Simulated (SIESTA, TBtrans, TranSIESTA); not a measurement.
# two W(110) faces with their outer planes 3.7 Å apart: electron transport, part 2 of 4

Wanted: T(E) and the current-voltage curve of two W(110) faces with their outer planes 3.7 Å apart. The current runs along the third cell vector; the first and last atoms are layers of the leads.

SIESTA 5.4.2, TranSIESTA 5.4.2 and TBtrans 5.4.2; PBE, numerical atomic orbitals (SZP), PseudoDojo norm-conserving files converted to PSML; Green functions with half-infinite leads (the session's first sound run).

So far. Step 2 (One principal layer of the lead): SIESTA lists orbital radii in bohr. The longest on the lead's atoms, 6.68 bohr, is 3.54 Å, so two such orbitals overlap up to 7.07 Å; the nearest atoms of layers two apart are 11.35 Å apart. The projectors of the pseudopotentials let the Hamiltonian reach a little farther than the overlap. Step 3 (The junction at zero bias, case first run): The open region is not held to a fixed charge; it ends 5.5e-4 electron over neutrality, which is small.

## Step 4: T(E) at 0 V, case first run

This step: PBE, numerical atomic orbitals (SZP), PseudoDojo norm-conserving files converted to PSML; open system by non-equilibrium Green functions (TBtrans 5.4.2).

T(E) comes from the Green function of the saved Hamiltonian with both leads attached, energy by energy.

Contents of TBT.fdf:

```
TS.Voltage 0 eV
%block TBT.k
  16 0 0 0.0
  0 18 0 0.0
  0 0 1 0.0
%endblock TBT.k
%block TBT.Contour.line
  from -1.02 eV to 1.02 eV
  delta 0.04 eV
  method mid-rule
%endblock TBT.Contour.line
TBT.T.Bulk true
TBT.DOS.Gf true
TBT.T.Eig 0
TBT.Elecs.Eta 0.0001 eV
%include DEV.fdf
```

Command:

```sh
$ OMP_NUM_THREADS=1 mpirun -n 4 tbtrans TBT.fdf > main.tbt0.out
```

Log:

```text
[set-up: chosen lines alone; mixer, timer, moment and ruler lines and repeats of a warning are left out throughout]
                           *  WELCOME TO TBtrans  *
reinit: Reading from file TBT.fdf
reinit: System Label: DEV
tbt: Number of transport k-points = 146
tbt: Electronic temperature (reference)             =  300.0000 K
tbt: No applied bias
tbt:           >> Electrodes <<
tbt: >> Left
tbt:   Chemical shift                               =    0.000000 eV
tbt:   Electronic temperature                       =  300.000000 K
tbt:   Electrode self-energy imaginary Eta          =  0.1000E-03 eV
tbt: >> Right
tbt:   Chemical shift                               =    0.000000 eV
tbt:   Electronic temperature                       =  300.000000 K
tbt:   Electrode self-energy imaginary Eta          =  0.1000E-03 eV
ts:              >> TBtrans contour <<
 Left principal cell is perfect!
 Right principal cell is perfect!
Region (4): [A]-device
  [ 5 -- 8 ]
  [ 1 -- 4 ]
  [ 5 -- 7 ]
  [ 9 -- 12 ]
  [ 6 -- 8 ]
Region (3): [TRI] device region
tbt: [memory] sum of electrode and sparse: 4.456 MB
tbt: Estimated file size of DEV.TBT.nc: 4.525 MB
[...]
Currents (ensure entire Fermi function window):
Left -> Right, V [V] / I [A]:  0.00000     V /  0.00000     A
Left -> Right, V [V] / P [W]:  0.00000     V /  0.00000     W
```

It took 25 s on 4 MPI ranks of Intel Xeon Platinum 8488C (Sapphire Rapids), shared host; peak memory 0.19 GiB.

This step gave:

- transmission at the Fermi level: 0.1518
- open channels of the lead: 0.8466
- conductance: 0.1534 G₀
- conductance per area: 1.66e14 S/m²

One spin. Transmission against energy, zero at the Fermi level:

energy (eV), transmission and a bar from the least value:
```
   -1.000      0.223 #########
   -0.920      0.218 #########
   -0.880      0.212 ########
   -0.800      0.190 ######
   -0.720      0.173 ####
   -0.640      0.160 ##
   -0.600      0.149 #
   -0.520      0.153 #
   -0.440      0.142 
   -0.360      0.152 #
   -0.320      0.157 ##
   -0.240      0.154 #
   -0.160      0.148 #
   -0.120      0.152 #
   -0.040      0.153 #
    0.000      0.152 #
    0.040      0.154 #
    0.120      0.161 ##
    0.160      0.170 ###
    0.240      0.185 #####
    0.320      0.212 ########
    0.360      0.228 ##########
    0.440      0.270 ###############
    0.520      0.292 #################
    0.600      0.292 #################
    0.640      0.306 ###################
    0.720      0.323 #####################
    0.800      0.346 #######################
    0.880      0.373 ##########################
    0.920      0.380 ###########################
    1.000      0.404 ##############################
```

At the mean Fermi level; k in fractions of b1, b2. Transmission by k, the first 40 of 146 rows:

| k1 | k2 | weight | t |
| --- | --- | --- | --- |
| -0.4375 | -8.92e-18 | 0.006944 | 0.1923 |
| -0.375 | -1.84e-17 | 0.006944 | 1.15e-9 |
| -0.3125 | 9.72e-18 | 0.006944 | 1.14e-11 |
| -0.25 | 2.68e-19 | 0.006944 | 1.17e-10 |
| -0.1875 | -9.18e-18 | 0.006944 | 0.1472 |
| -0.125 | 1.34e-19 | 0.006944 | 0.1133 |
| -0.0625 | 6.71e-20 | 0.006944 | 0.2885 |
| 0 | 0 | 0.003472 | 0.5654 |
| 0.5 | -5.37e-19 | 0.003472 | 0.3479 |
| -0.4375 | 0.05556 | 0.006944 | 0.1099 |
| -0.375 | 0.05556 | 0.006944 | 5.86e-9 |
| -0.3125 | 0.05556 | 0.006944 | 2.58e-11 |
| -0.25 | 0.05556 | 0.006944 | 2.02e-11 |
| -0.1875 | 0.05556 | 0.006944 | 1.26e-9 |
| -0.125 | 0.05556 | 0.006944 | 0.1874 |
| -0.0625 | 0.05556 | 0.006944 | 0.0365 |
| 0 | 0.05556 | 0.006944 | 0.003667 |
| 0.0625 | 0.05556 | 0.006944 | 0.3682 |
| 0.125 | 0.05556 | 0.006944 | 0.04125 |
| 0.1875 | 0.05556 | 0.006944 | 0.2992 |
| 0.25 | 0.05556 | 0.006944 | 0.07976 |
| 0.3125 | 0.05556 | 0.006944 | 5.24e-11 |
| 0.375 | 0.05556 | 0.006944 | 1.48e-11 |
| 0.4375 | 0.05556 | 0.006944 | 4.33e-8 |
| 0.5 | 0.05556 | 0.006944 | 0.2233 |
| -0.4375 | 0.1111 | 0.006944 | 1.12e-7 |
| -0.375 | 0.1111 | 0.006944 | 3.77e-10 |
| -0.3125 | 0.1111 | 0.006944 | 3.08e-11 |
| -0.25 | 0.1111 | 0.006944 | 3.73e-11 |
| -0.1875 | 0.1111 | 0.006944 | 1.17e-9 |
| -0.125 | 0.1111 | 0.006944 | 0.03389 |
| -0.0625 | 0.1111 | 0.006944 | 0.7584 |
| 0 | 0.1111 | 0.006944 | 0.005243 |
| 0.0625 | 0.1111 | 0.006944 | 0.02866 |
| 0.125 | 0.1111 | 0.006944 | 0.08452 |
| 0.1875 | 0.1111 | 0.006944 | 0.2709 |
| 0.25 | 0.1111 | 0.006944 | 0.574 |
| 0.3125 | 0.1111 | 0.006944 | 0.02403 |
| 0.375 | 0.1111 | 0.006944 | 0.02255 |
| 0.4375 | 0.1111 | 0.006944 | 0.007535 |

Mulliken DOS an atom, one spin over height of the atomic layer and energy from the Fermi level.

Values in states/eV, 22 rows by 4 columns, each cell a mean:
```
0.40 0.47 0.47 0.40
0.37 0.43 0.43 0.37
0.44 0.53 0.53 0.44
0.33 0.41 0.41 0.33
0.31 0.42 0.42 0.31
0.35 0.54 0.54 0.35
0.26 0.39 0.39 0.26
0.23 0.37 0.37 0.23
0.21 0.34 0.34 0.21
0.20 0.30 0.30 0.20
0.17 0.23 0.23 0.17
0.17 0.25 0.25 0.17
0.16 0.22 0.22 0.16
0.15 0.32 0.32 0.15
0.14 0.32 0.32 0.14
0.09 0.19 0.19 0.09
1.00 1.41 1.41 1.00
0.11 0.28 0.28 0.11
0.11 0.30 0.30 0.11
0.15 0.33 0.33 0.15
0.21 0.38 0.38 0.21
0.18 0.29 0.29 0.18
```
Columns: height of the atomic layer (Å) from 10.1 to 18.3 (not evenly spaced); rows upwards: energy from the Fermi level (eV) from -1 to 1.

One spin. Open channels of the lead against energy, zero at the Fermi level:

| energy (eV) | open channels of the lead |
| --- | --- |
| -1.000 | 0.819 |
| -0.920 | 0.867 |
| -0.880 | 0.846 |
| -0.800 | 0.812 |
| -0.720 | 0.777 |
| -0.640 | 0.755 |
| -0.600 | 0.694 |
| -0.520 | 0.701 |
| -0.440 | 0.687 |
| -0.360 | 0.673 |
| -0.320 | 0.673 |
| -0.240 | 0.743 |
| -0.160 | 0.784 |
| -0.120 | 0.812 |
| -0.040 | 0.833 |
| 0.000 | 0.847 |
| 0.040 | 0.840 |
| 0.120 | 0.847 |
| 0.160 | 0.812 |
| 0.240 | 0.909 |
| 0.320 | 1.01 |
| 0.360 | 1.07 |
| 0.440 | 1.19 |
| 0.520 | 1.26 |
| 0.600 | 1.30 |
| 0.640 | 1.34 |
| 0.720 | 1.39 |
| 0.800 | 1.44 |
| 0.880 | 1.52 |
| 0.920 | 1.54 |
| 1.000 | 1.53 |

One spin; device region. Table of density of states, device by energy, zero at the Fermi level; read off at these points:

energy (eV), density of states, device (states/eV) and a bar:
```
   -1.000        1.0 #
   -0.960        0.9 #
   -0.880        0.8 #
   -0.840        1.8 ####
   -0.800        0.9 #
   -0.720        0.6 
   -0.680        1.1 ##
   -0.640        0.7 #
   -0.560        0.7 
   -0.520       10.4 ##############################
   -0.440        0.5 
   -0.400        0.6 
   -0.360        0.8 #
   -0.280        0.9 #
   -0.240        1.1 ##
   -0.200        0.8 #
   -0.120        0.7 #
   -0.080        0.8 #
   -0.040        0.7 #
    0.000        1.1 ##
    0.040        0.7 #
    0.080        0.7 #
    0.120        1.0 #
    0.200        1.0 #
    0.240        1.0 #
    0.280        1.6 ###
    0.360        1.1 ##
    0.400        1.3 ##
    0.440        1.3 ##
    0.520        2.3 #####
    0.560        1.4 ###
    0.640        1.5 ###
    0.680        1.5 ###
    0.720        1.5 ###
    0.800        2.5 ######
    0.840        1.6 ###
    0.880        1.6 ###
    0.960        1.7 ####
    1.000        1.8 ####
```

The conductance is 0.153 G0. By hand: With G0 = 2e²/h = 77.48 µS, G = 0.153 × 77.48 µS = 11.9 µS, a resistance of 84.2 kΩ a cell. Per area that is a resistance of 0.00602 Ω µm², or 4.92 fΩ m² once the contact resistance of the lead's 0.8393 channels (thermal mean) is taken off.

## Step 5: The open system under bias, bias 0.2 V

This step: PBE, numerical atomic orbitals (SZP), PseudoDojo norm-conserving files converted to PSML; open system by non-equilibrium Green functions (TranSIESTA 5.4.2).

The lower lead's level is set to +0.1 eV and the upper one's to -0.1 eV. The run starts from the density of the voltage before, since a large jump in bias often fails to converge.

Contents of DEV.fdf:

```
SystemLabel DEV
NumberOfAtoms 12
NumberOfSpecies 1
%block ChemicalSpeciesLabel
  1 74 W
%endblock ChemicalSpeciesLabel
LatticeConstant 1.0 Ang
%block LatticeVectors
  3.180000 0.000000 0.000000
  1.590000 2.248600 0.000000
  0.000000 0.000000 28.434595
%endblock LatticeVectors
AtomicCoordinatesFormat Ang
%block AtomicCoordinatesAndAtomicSpecies
  0.000000 0.000000 1.124300 1
  1.590000 0.000000 3.372899 1
  0.000000 0.000000 5.621499 1
  1.590000 0.000000 7.870098 1
  0.000000 0.000000 10.118698 1
  1.590000 0.000000 12.367298 1
  0.000000 0.000000 16.067298 1
  1.590000 0.000000 18.315897 1
  0.000000 0.000000 20.564497 1
  1.590000 0.000000 22.813096 1
  0.000000 0.000000 25.061696 1
  1.590000 0.000000 27.310295 1
%endblock AtomicCoordinatesAndAtomicSpecies
XC.Functional GGA
XC.Authors PBE
PAO.BasisSize SZP
PAO.EnergyShift 0.01 Ry
PAO.SplitNorm 0.15
Mesh.Cutoff 300 Ry
ElectronicTemperature 300 K
Spin non-polarized
MaxSCFIterations 120
SCF.MustConverge true
SCF.DM.Tolerance 0.002
SCF.H.Tolerance 0.03 eV
TS.SCF.DM.Tolerance 0.0001
TS.SCF.H.Tolerance 3.675e-04 Ry
SCF.Mixer.Method Pulay
SCF.Mixer.Weight 0.05
SCF.Mixer.History 4
WriteMullikenPop 1
%block kgrid.MonkhorstPack
  8 0 0 0.0
  0 10 0 0.0
  0 0 2 0.0
%endblock kgrid.MonkhorstPack
%block TS.Elecs
  Left
  Right
%endblock TS.Elecs
%block TS.Elec.Left
  HS ELEC.TSHS
  DM-init bulk
  chemical-potential Left
  semi-inf-direction -A3
  electrode-position 1
  bulk true
  Eta 0.0001 eV
  Out-of-core true
  tbt.Out-of-core false
%endblock TS.Elec.Left
%block TS.Elec.Right
  HS ELEC.TSHS
  DM-init bulk
  chemical-potential Right
  semi-inf-direction +A3
  electrode-position end -1
  bulk true
  Eta 0.0001 eV
  Out-of-core true
  tbt.Out-of-core false
%endblock TS.Elec.Right
%block TS.ChemPots
  Left
  Right
%endblock TS.ChemPots
%block TS.ChemPot.Left
  mu V/2
  contour.eq
    begin
      C-Left
      T-Left
    end
%endblock TS.ChemPot.Left
%block TS.Contour.C-Left
  part circle
  from -100.0 eV + V/2 to -10 kT + V/2
  points 40
  method g-legendre
%endblock TS.Contour.C-Left
%block TS.Contour.T-Left
  part tail
  from prev to inf
  points 10
  method g-fermi
%endblock TS.Contour.T-Left
%block TS.ChemPot.Right
  mu -V/2
  contour.eq
    begin
      C-Right
      T-Right
    end
%endblock TS.ChemPot.Right
%block TS.Contour.C-Right
  part circle
  from -100.0 eV - V/2 to -10 kT - V/2
  points 40
  method g-legendre
%endblock TS.Contour.C-Right
%block TS.Contour.T-Right
  part tail
  from prev to inf
  points 10
  method g-fermi
%endblock TS.Contour.T-Right
TS.Elecs.Neglect.Principal true
TS.Contours.Eq.Pole 2.5 eV
%block TS.Contours.nEq
  neq
%endblock TS.Contours.nEq
%block TS.Contour.nEq.neq
  part line
  from -|V|/2 - 5 kT to |V|/2 + 5 kT
  delta 0.02 eV
  method mid-rule
%endblock TS.Contour.nEq.neq
Diag.ParallelOverK true
SaveElectrostaticPotential true
DM.UseSaveDM true
SolutionMethod transiesta
TS.Voltage 0.2 eV
TS.SCF.dQ.Converge false
TS.Contours.nEq.Eta 0.005 eV
```

Command:

```sh
$ OMP_NUM_THREADS=1 mpirun -n 4 siesta DEV.fdf > main.scf0.2.out
```

Log:

```text
[set-up: chosen lines alone; mixer, timer, moment and ruler lines and repeats of a warning are left out throughout]
                           *  WELCOME TO SIESTA  *
reinit: Reading from file DEV.fdf
reinit: System Label: DEV
Semicore shell(s) with  8 electrons included in the valence for W
# WARNING: This information might be incomplete!
siesta: System type = bulk
initatomlists: Number of atoms, orbitals, and projectors:     12   156   384
redata: Spin configuration                          = none
redata: Mesh Cutoff                                 =   300.0000 Ry
redata: Max. number of SCF Iter                     =      120
Total number of electrons:   168.000000
siesta: k-grid: Number of k-points = 93
Electrode: Left has very few k-points in the semi-infinite direction, at least 20 is recommended.
ts: Voltage                                         =    0.2000 Volts
ts: Electronic temperature                          =  300.000000 K
ts: Solution method                                 =    BTD
ts:           >> Electrodes <<
ts: >> Left
ts:   Semi-infinite direction for electrode         = negative wrt. E3
ts:   Chemical shift                                =    0.100000 eV
ts:   Electronic temperature                        =  300.000000 K
ts:   Bulk H, S in electrode region                 =    T
ts: >> Right
ts:   Semi-infinite direction for electrode         = positive wrt. E3
ts:   Chemical shift                                =   -0.100000 eV
ts:   Electronic temperature                        =  300.000000 K
ts:   Bulk H, S in electrode region                 =    T
ts:            >> Residual contour <<
ts:    Number of poles                              =   16
ts:    Number of poles                              =   16
ts:          >> Equilibrium contour <<
ts:         >> non-Equilibrium contour <<
 Left principal cell is perfect!
 Right principal cell is perfect!
Attempting to read DM, EDM from TSDE file... Succeeded...
                     *  WELCOME TO TRANSIESTA  *
InitMesh: MESH = 32 x 30 x 320 = 307200
InitMesh: Mesh cutoff (required, used) =   300.000   350.032 Ry
[...]
transiesta: Charge distribution, target =    168.00000
Total charge                  [Q]  :    168.00125
Device                        [D]  :     54.97789
Left                          [E1] :    54.96476
Left                 / device [C1] :     1.02930
Right                         [E2] :    54.96476
Right                / device [C2] :     1.02930
Other                         [O]  :      1.03524
Excess charge                [dQ]  :  1.25368E-03
ts-q:         D        E1        C1        E2        C2         dQ
ts-q:    54.871    54.965     1.046    54.965     0.984 -0.134E+00
[...]
iscf     Eharris(eV)        E_KS(eV)     FreeEng(eV)     dDmax    Ef(eV) dHmax(eV)
ts-scf:    1   -31874.908968   -31877.957616   -31877.957616  0.021668 -3.677204 11.205724
ts-q:    55.908    54.965     0.992    54.965     1.140  0.100E+01
ts-scf:    2   -31805.158709   -31867.685402   -31867.685402  0.098096 -3.677204 65.029715
ts-q:    54.755    54.965     0.961    54.965     1.053 -0.267E+00
ts-scf:    3   -31856.171225   -31875.989893   -31875.989893  0.084147 -3.677204 19.904121
ts-q:    54.996    54.965     1.032    54.965     1.034  0.265E-01
ts-scf:    4   -31881.984191   -31879.949099   -31879.949099  0.030178 -3.677204  1.210653
ts-q:    54.988    54.965     1.030    54.965     1.031  0.147E-01
ts-scf:    5   -31879.682458   -31879.819282   -31879.819282  0.000982 -3.677204  0.685719
ts-q:    54.975    54.965     1.030    54.965     1.029 -0.109E-02
ts-scf:    6   -31879.571263   -31879.703437   -31879.703437  0.002454 -3.677204  0.137849
ts-q:    54.977    54.965     1.030    54.965     1.030  0.779E-03
ts-scf:    7   -31879.714815   -31879.708393   -31879.708393  0.002054 -3.677204  0.021519
ts-q:    54.977    54.965     1.029    54.965     1.030  0.927E-03
ts-scf:    8   -31879.705146   -31879.706703   -31879.706703  0.000088 -3.677204  0.032941
ts-q:    54.977    54.965     1.029    54.965     1.030  0.515E-03
ts-scf:    9   -31879.701557   -31879.704306   -31879.704306  0.000436 -3.677204  0.027465
ts-q:    54.977    54.965     1.029    54.965     1.030  0.886E-03
ts-scf:   10   -31879.697952   -31879.700980   -31879.700980  0.000193 -3.677204  0.022056
ts-q:    54.977    54.965     1.029    54.965     1.030  0.725E-03
ts-scf:   11   -31879.697639   -31879.699373   -31879.699373  0.000266 -3.677204  0.016058
ts-q:    54.977    54.965     1.029    54.965     1.030  0.737E-03
ts-scf:   12   -31879.699345   -31879.699354   -31879.699354  0.000005 -3.677204  0.016113
ts-q:    54.977    54.965     1.029    54.965     1.030  0.774E-03
ts-scf:   13   -31879.699917   -31879.699621   -31879.699621  0.000084 -3.677204  0.016568
ts-q:    54.977    54.965     1.029    54.965     1.030  0.547E-03
ts-scf:   14   -31879.697501   -31879.698654   -31879.698654  0.000463 -3.677204  0.013783
ts-q:    54.977    54.965     1.029    54.965     1.030  0.720E-03
ts-scf:   15   -31879.699241   -31879.698879   -31879.698879  0.000182 -3.677204  0.013177
ts-q:    54.977    54.965     1.029    54.965     1.030  0.681E-03
ts-scf:   16   -31879.693819   -31879.696370   -31879.696370  0.000370 -3.677204  0.008257
ts-q:    54.977    54.965     1.029    54.965     1.030  0.643E-03
ts-scf:   17   -31879.695233   -31879.695816   -31879.695816  0.000106 -3.677204  0.004380
ts-q:    54.977    54.965     1.029    54.965     1.030  0.595E-03
ts-scf:   18   -31879.693235   -31879.694546   -31879.694546  0.000143 -3.677204  0.002265
ts-q:    54.977    54.965     1.029    54.965     1.030  0.589E-03
ts-scf:   19   -31879.694392   -31879.694471   -31879.694471  0.000012 -3.677204  0.001300
SCF Convergence by DM+H criterion
max |DM_out - DM_in|         :     0.0000115043
max |H_out - H_in|      (eV) :     0.0013001095
     Q(TS) - Q(dev)          :     0.0005893487
SCF cycle converged after 19 iterations
[...]
siesta: E_KS(eV) =           -24754.3249
[...]
Max    0.732285    constrained
[...]
Max    0.732285    constrained
[...]
transiesta: Charge distribution, target =    168.00000
Total charge                  [Q]  :    168.00059
Device                        [D]  :     54.97733
Left                          [E1] :    54.96476
Left                 / device [C1] :     1.02868
Right                         [E2] :    54.96476
Right                / device [C2] :     1.02981
Other                         [O]  :      1.03524
Excess charge                [dQ]  :  5.89349E-04
[...]
siesta: Final energy (eV):
siesta:  Band Struct. =   -5422.450280
siesta:       Kinetic =    6614.142223
siesta:       Hartree =    4786.915434
siesta:         Edftu =       0.000000
siesta:       Eso     =       0.000000
siesta:    Ext. field =       0.000000
siesta:         Exch. =   -5037.190123
siesta:         Corr. =    -365.001245
siesta:     Bulk bias =       0.000000
siesta:   Exch.-corr. =   -5402.191368
siesta:  Ion-electron =  -17895.524260
siesta:       Ion-ion =  -12857.666911
siesta:       Ekinion =       0.000000
siesta: D3 dispersion =       0.000000
siesta:         Total =  -24754.324883
ts:         E-dN  =      -0.383018
ts:     Band Stru =   -1802.022588
ts:       Kinetic =    2212.703255
ts:      Ion-elec =  -20619.454880
ts:         Total =  -31879.694471
siesta:         Fermi =      -3.677204
siesta: Atomic forces (eV/Ang):
siesta:      1   -0.000000    0.000000   -0.030664
siesta:      2   -0.000000   -0.000000    0.001437
siesta:      3    0.000291   -0.000360   -0.045235
siesta:      4   -0.001162    0.001115    0.193858
siesta:      5    0.002779    0.003836    0.343288
siesta:      6   -0.004998   -0.005015    0.675681
siesta:      7    0.004102    0.007056   -0.732285
siesta:      8   -0.001488   -0.004657   -0.474150
siesta:      9    0.000685   -0.002566    0.035182
siesta:     10   -0.000210    0.000584    0.016454
siesta:     11    0.000000    0.000000   -0.001362
siesta:     12    0.000000   -0.000000   -0.041427
siesta: ----------------------------------------
siesta:    Tot   -0.000001   -0.000008   -0.059224
[...]
WARNING: BASIS_ENTHALPY and BASIS_HARRIS_ENTHALPY files are deprecated. They will be removed in future releases.
[...]
Mulliken Atomic Populations:
Atom #   charge [q] valence [e]  Species
     1    -0.000000   14.000000  W
     2     0.000000   14.000000  W
     3     0.000160   13.999840  W
     4     0.003116   13.996884  W
     5    -0.058815   14.058815  W
     6     0.055918   13.944082  W
     7     0.056521   13.943479  W
     8    -0.060203   14.060203  W
     9     0.002746   13.997254  W
    10    -0.000033   14.000033  W
    11    -0.000000   14.000000  W
    12     0.000000   14.000000  W
--------------------
 Total    -0.000589
[...]
Job completed
Job completed
```

Elapsed: 74 s, on 4 MPI ranks; peak memory 0.84 GiB.

Numbers from this step:

| Quantity | Value |
| --- | --- |
| excess charge of the open region | 5.89e-4 e |

Electrostatic, planar mean. The potential energy less that at 0 V, bias 0.2 V by z:

| z (Å) | potential energy less that at 0 V, bias 0.2 V (eV) |
| --- | --- |
| 0 | 0.1000 |
| 1 | 0.1000 |
| 2 | 0.1000 |
| 3 | 0.1000 |
| 4 | 0.1000 |
| 5 | 0.100 |
| 6 | 0.100 |
| 7 | 0.100 |
| 8 | 0.101 |
| 9 | 0.100 |
| 10 | 0.0803 |
| 11 | 0.0800 |
| 12 | 0.0788 |
| 13 | 0.0493 |
| 14 | 0.0222 |
| 15 | 0.00498 |
| 16 | -0.0334 |
| 17 | -0.0574 |
| 18 | -0.0585 |
| 19 | -0.0894 |
| 20 | -0.103 |
| 21 | -0.0996 |
| 22 | -0.0995 |
| 23 | -0.0998 |
| 24 | -0.100 |
| 25 | -0.100 |
| 26 | -0.100 |
| 27 | -0.101 |
| 28 | -0.101 |

The open region is not held to a fixed charge; it ends 5.9e-4 electron over neutrality, which is small. Between means over 1.5 Å inside either lead (below z = 12.4 and above 16.1 Å) the potential energy changes by 66.2 % of the bias.

(Part 2 of 4 ends here.)

[Logs are printed without paths, hosts, clocks, repeated set-up lines and the standing remarks that a program may print on its own settings, such as how far it seeks lower states.]

[Hosts, paths, dates, database ids (printed as entryN), source tags and the programs' standing remarks are cut or masked in the printed files.]

[The hand estimate by Mott's formula is printed only where it lies within 25 % of the full integral.]
